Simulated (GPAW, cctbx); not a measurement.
# How far are the atoms of BeCo from free atoms?

Aim: compute the bonding part of the density of BeCo, find which reflections carry it, and see how it biases an ordinary refinement.

The structure was built from the caesium chloride structure type, with a starting volume within about 10 % of a database entry's, and then relaxed; it need not be the stable form. All numbers below are calculated.

## 1. Find the equilibrium geometry

The density hangs on the geometry, so cell and atoms are relaxed first, with the symmetry held. The cutoff is set higher than for the density because stress converges slowly with plane waves.

Settings: GPAW 26.7.0, PBE, 570 eV, 7×7×7 k-points, Fermi–Dirac width 0.1 eV, spin-polarised, BFGS to 0.03 eV/Å.

```text
cell
1.0
     2.577208930    0.000000000    0.000000000
     0.000000000    2.577208930    0.000000000
     0.000000000    0.000000000    2.577208930
Be Co
1 1
Direct
0.000000000 0.000000000 0.000000000
0.500000000 0.500000000 0.500000000
```

```console
$ OMP_NUM_THREADS=1 mpirun -n 4 gpaw python run.py > gpaw.log
```

```text
BFGS:    0      -12.578517        0.218407
BFGS:    1      -12.581361        0.164850
BFGS:    2      -12.586523        0.003329
cell  2.5937 2.5937 2.5937  90.00 90.00 90.00
volume 17.448 A^3, largest force 0.000 eV/A, largest stress 0.06 GPa
```

After 2 steps the volume has changed by +1.9 % and the energy by -0.008 eV; the largest stress left is 0.06 GPa. It took 7.8 s on 4 cores of Arm Neoverse V2 (shared host), peak memory 0.64 GiB.

Relaxed structure: Pm-3m (no. 221), a = 2.5937 Å, b = 2.5937 Å, c = 2.5937 Å, α = 90.00°, β = 90.00°, γ = 90.00°.

```csv
atom,mult.,x,y,z
Co1,1,1/2,1/2,1/2
Be1,1,0,0,0
```

## 2. The all-electron density

X-rays see the whole electron density, so the PAW density is rebuilt with its core regions. Subtracting spherical free atoms from the same code cancels the cores and leaves the deformation density Δρ, the part due to bonding.

Settings: PBE, 450 eV, 9×9×9 k-points, Fermi–Dirac width 0.1 eV, spin-polarised; primitive cell of 2 atoms.

```console
$ OMP_NUM_THREADS=1 mpirun -n 4 gpaw python run.py > gpaw.log
```

```text
|iter:   1|       0s |  -12.137959 | +0.39 |       |  +2.0047|
|iter:   2|       1s |  -12.114487 | -1.83 | -0.86 |  +1.9532|
|iter:   3|       1s |  -12.271513 | -2.53 | -0.90 |  +1.2931|
...
|iter:   9|       2s |  -12.377144c| -6.93 | -3.25 |  +0.3516|
|iter:  10|       2s |  -12.377137c| -7.71c| -3.99 |  +0.3512|
|iter:  11|       2s |  -12.377135c| -7.90c| -4.72c|  +0.3510|
```

```text
grid (28, 28, 28)  electrons 31.000  moved by bonding 0.170 e
deformation density beyond 0.5 A of the nuclei: max 0.182, min -0.218 e/A^3
atom        x       y       z   Voronoi charge  moment
Co1    0.5000  0.5000  0.5000     -0.003       0.36
Be2    0.0000  0.0000  0.0000      0.003      -0.01
mean inner potential of superposed free atoms 26.082 V
total magnetic moment 0.351 muB
```

Deformation density in a plane through the shortest contact of the Co atom at the origin, in 0.01 e/Å³ (clipped at ±99); x from -1.6 to 3.8 Å, y from 2.4 down to -2.4 Å:

```text
  .   .   3   1   0  -1   .   .  -1   0   1   0   .   .   8   1
  .   .   8   1   0   0   .   .   0   0   2  10   .   .  16   2
 19 -16  -4   0   0  -1   0   0  -1   0   0   1  15  -8  -8   0
  2  -1   0   1   0   0   0   0   0   0   0   0   2   0   0   1
  0   1   1  -1  -2   3   1   0   0  -1  -1   0   0   1   1   0
 -1   0   0  -8   .  29   1   1   0  -1   2   .  -1   0   0  -3
 -1   0   3  23   .   .  15   2   0   0   .   .   1   0   1   9
 -1   0   1   3   . -36  -5   0   0  -1   2   .  -1   0   0   1
 -1   0   0   2   2  -2  -1   1   1   0   0  -1  -1   0   0   1
  0   0   0   0   0   1   1   0   0   2   1   0   0   0   0   0
  0  -1   0   0  -1   1   0  -6 -15  18   1   0   0  -1   0   1
  0   1   .   .   0   0   2  13   .   .  15   2   0  -1   .   .
  0   0   .   .  -1   0   1   5   .   .  -1   1   0  -1   .   .
```

Atoms in or within 0.15 Å of the plane: Co (3.0, 2.1), Co (1.5, -2.1), Co (0.0, 0.0), Co (-1.5, 2.1), Be (3.7, -2.1), Be (2.2, 0.0), Be (0.8, 2.1), Be (-0.8, -2.1) Å. Dots mark points within about 0.45 Å of a nucleus; large values next to them are atomic features.

Hardly any net charge crosses the Voronoi midplanes, which need not mean no transfer: free-atom tails already reach into the neighbours' cells. Along the shortest contact from the Co atom at the map's origin, Co–Be at 2.25 Å, Δρ is 0.00 e/Å³ at the midpoint; the highest value on the line, +0.25, lies at the edge of the range, 0.5 Å from Co, and is an atomic rather than a bond feature: little piles up between the atoms, as is usual in a metallic crystal, which this run finds. At the midpoints of other shortest contacts it is +0.01 (Co–Co, 2.59 Å) and 0.00 (Be–Be, 2.59 Å) e/Å³. Point values carry grid noise of about 0.01 e/Å³. The cell's moment is 0.35 μB; the largest inside an atomic sphere is 0.36 μB. The run needed 11 iterations, 4.8 s.

## 3. Structure factors

The Fourier components of Δρ, added to those of the free atoms, give the static X-ray structure factors; the Mott–Bethe relation turns them into the Fourier components V of the potential that fast electrons feel.

```text
static structure factors of the conventional cell: F in electrons, V (Mott-Bethe) in volts
   h  k  l      d  |F| table  |F| free   |F| DFT   change   |V| free  |V| DFT  change %
   0  1  0  2.5937    19.244    19.159    19.152   -0.007     6.788    6.800      0.2
   0  1  1  1.8340    20.369    20.254    20.227   -0.027     9.495    9.519      0.3
   1  1  1  1.4975    15.005    14.937    14.928   -0.009     4.750    4.755      0.1
   0  2  0  1.2969    16.638    16.589    16.547   -0.042     6.367    6.385      0.3
   0  2  1  1.1599    12.388    12.376    12.360   -0.016     3.755    3.761      0.2
   1  2  1  1.0589    14.252    14.242    14.238   -0.004     4.936    4.937      0.0
   0  2  2  0.9170    12.572    12.582    12.576   -0.006     4.069    4.070      0.0
```

The largest X-ray change is -0.04 e on 020, 0.3 % of |F|. For electrons V goes as (Z − F)/g², so a change of F counts against Z − F, which is small at low angle and wherever the atoms' terms cancel: |V| of 011 moves by +0.3 % (9.49 to 9.52 V) against -0.1 % in |F|. The last three rows still change by up to 0.02 e, so the effect has not died out in this range. The tabulated Hartree–Fock atoms differ from the free DFT atoms by up to 0.11 e, so the choice of reference atom matters too.

## 4. The functional ladder

The same geometry is run with other functionals, to see whether the bonding signal is larger than the spread between approximations. Free atoms are LDA for LDA and PBE otherwise; meta-GGAs and hybrids keep PBE cores. Any other changed setting is in the row's label.

| run | ΔF 020 (e) | ΔF 011 (e) | ΔF 021 (e) | q(Co) (e) | moved (e) | time |
| --- | --- | --- | --- | --- | --- | --- |
| PBE | -0.042 | -0.027 | -0.016 | -0.003 | 0.170 | 4.8 s |
| LDA | -0.046 | -0.022 | -0.017 | -0.007 | 0.165 | 4.5 s |
| RPBE | -0.037 | -0.027 | -0.017 | -0.002 | 0.171 | 4.9 s |
| r2SCAN | -0.035 | -0.032 | -0.012 | -0.009 | 0.190 | 9.7 s |
| PBE 300 eV | -0.040 | -0.031 | -0.012 | -0.002 | 0.179 | 4.3 s |
| PBE 650 eV | -0.040 | -0.025 | -0.015 | -0.003 | 0.171 | 5.6 s |
| PBE 3×3×3 | -0.016 | -0.029 | -0.008 | -0.007 | 0.102 | 3.7 s |
| PBE 2×2×2 (unsound) | -0.033 | -0.072 | -0.007 | +0.133 | 0.242 | 3.7 s |

At the base's settings ΔF(020) spans -0.046 to -0.035 e, a spread of 26 % of the PBE value; over the three listed reflections the spread is at most 37 %, so the sign holds and the size hangs on the functional. The magnetic state differs between the runs (cell moments PBE 0.35, LDA 0.26, RPBE 0.37, r2SCAN 0.47, PBE 300 eV 0.36, PBE 650 eV 0.35, PBE 3×3×3 0.87 μB), and that enters the spread. The run marked unsound (k-mesh far too coarse) misses ΔF(020) by 0.009 e. Times are from shared hosts.

## 5. Refining ordinary atoms against data with bonding

Routine crystallography fits spherical atoms. To see the bias, intensities are simulated from tabulated atoms plus the DFT change ΔF, so that bonding alone can misfit (586 reflections of the full sphere, merged to the counts below, to 0.5 Å, 1 % proportional noise plus counting noise, assumed isotropic U as listed, Δρ smeared by the mean U) and refined with cctbx over different ranges.

| range | data | R1 | GooF | U Co1 (true 0.0045) | U Be1 (true 0.0072) | largest shift (Å) | Δρ max, min (e/Å³) |
| --- | --- | --- | --- | --- | --- | --- | --- |
| all data | 28 | 0.0026 | 1.69 | 0.0045 | 0.0076 | 0.0000 | 0.16, -0.18 |
| low resolution, d > 0.84 | 9 | 0.0017 | 1.14 | 0.0044 | 0.0069 | 0.0000 | 0.05, -0.03 |
| high order, d < 0.75 | 17 | 0.0031 | 1.73 | 0.0045 | 0.0076 | 0.0000 | 0.09, -0.17 |
| occupancies free, d > 0.7 | 13 | 0.0022 | 1.65 | 0.0046 | 0.0073 | 0.0000 | 0.07, -0.08 |

With all data GooF is 1.69, so the misfit of spherical atoms stands above the noise; the top residual peak lies 0.54 Å from Co and 1.71 Å from Be. No U is off by more than 3 s.u. at low resolution. Symmetry fixes every coordinate, so the shifts are zero by construction. With Co1 held at 1 and the scale free, the other occupancies refine to Be1 0.997(0.019), within three s.u. of full.

## 6. Answer

Bonding moves 0.17 e in the primitive cell of BeCo and changes the structure factors of the conventional cell in the table above by at most 0.04 e (020, 0.3 %). The shortest bond, Co–Be, has Δρ = 0.00 e/Å³ at its midpoint, with no localised bond charge. At the base's settings ΔF(020) spans -0.046 to -0.035 e, a spread of 26 % of the PBE value; over the three listed reflections the spread is at most 37 %, so the sign holds and the size hangs on the functional. With all data GooF is 1.69, so the misfit of spherical atoms stands above the noise. Limits: static density, frozen cores, no spin–orbit coupling; a ferromagnetic start is the only order tried, and the real ground state may be antiferromagnetic or insulating.

[Outputs are excerpts: Python notices, other lines and further rows are left out; steps that failed or that the build refused (PBEsol, TPSS) are not shown.]

[Logs are printed without paths, hosts, clocks, repeated set-up lines and the standing remarks that a program may print on its own settings, such as how far it seeks lower states.]
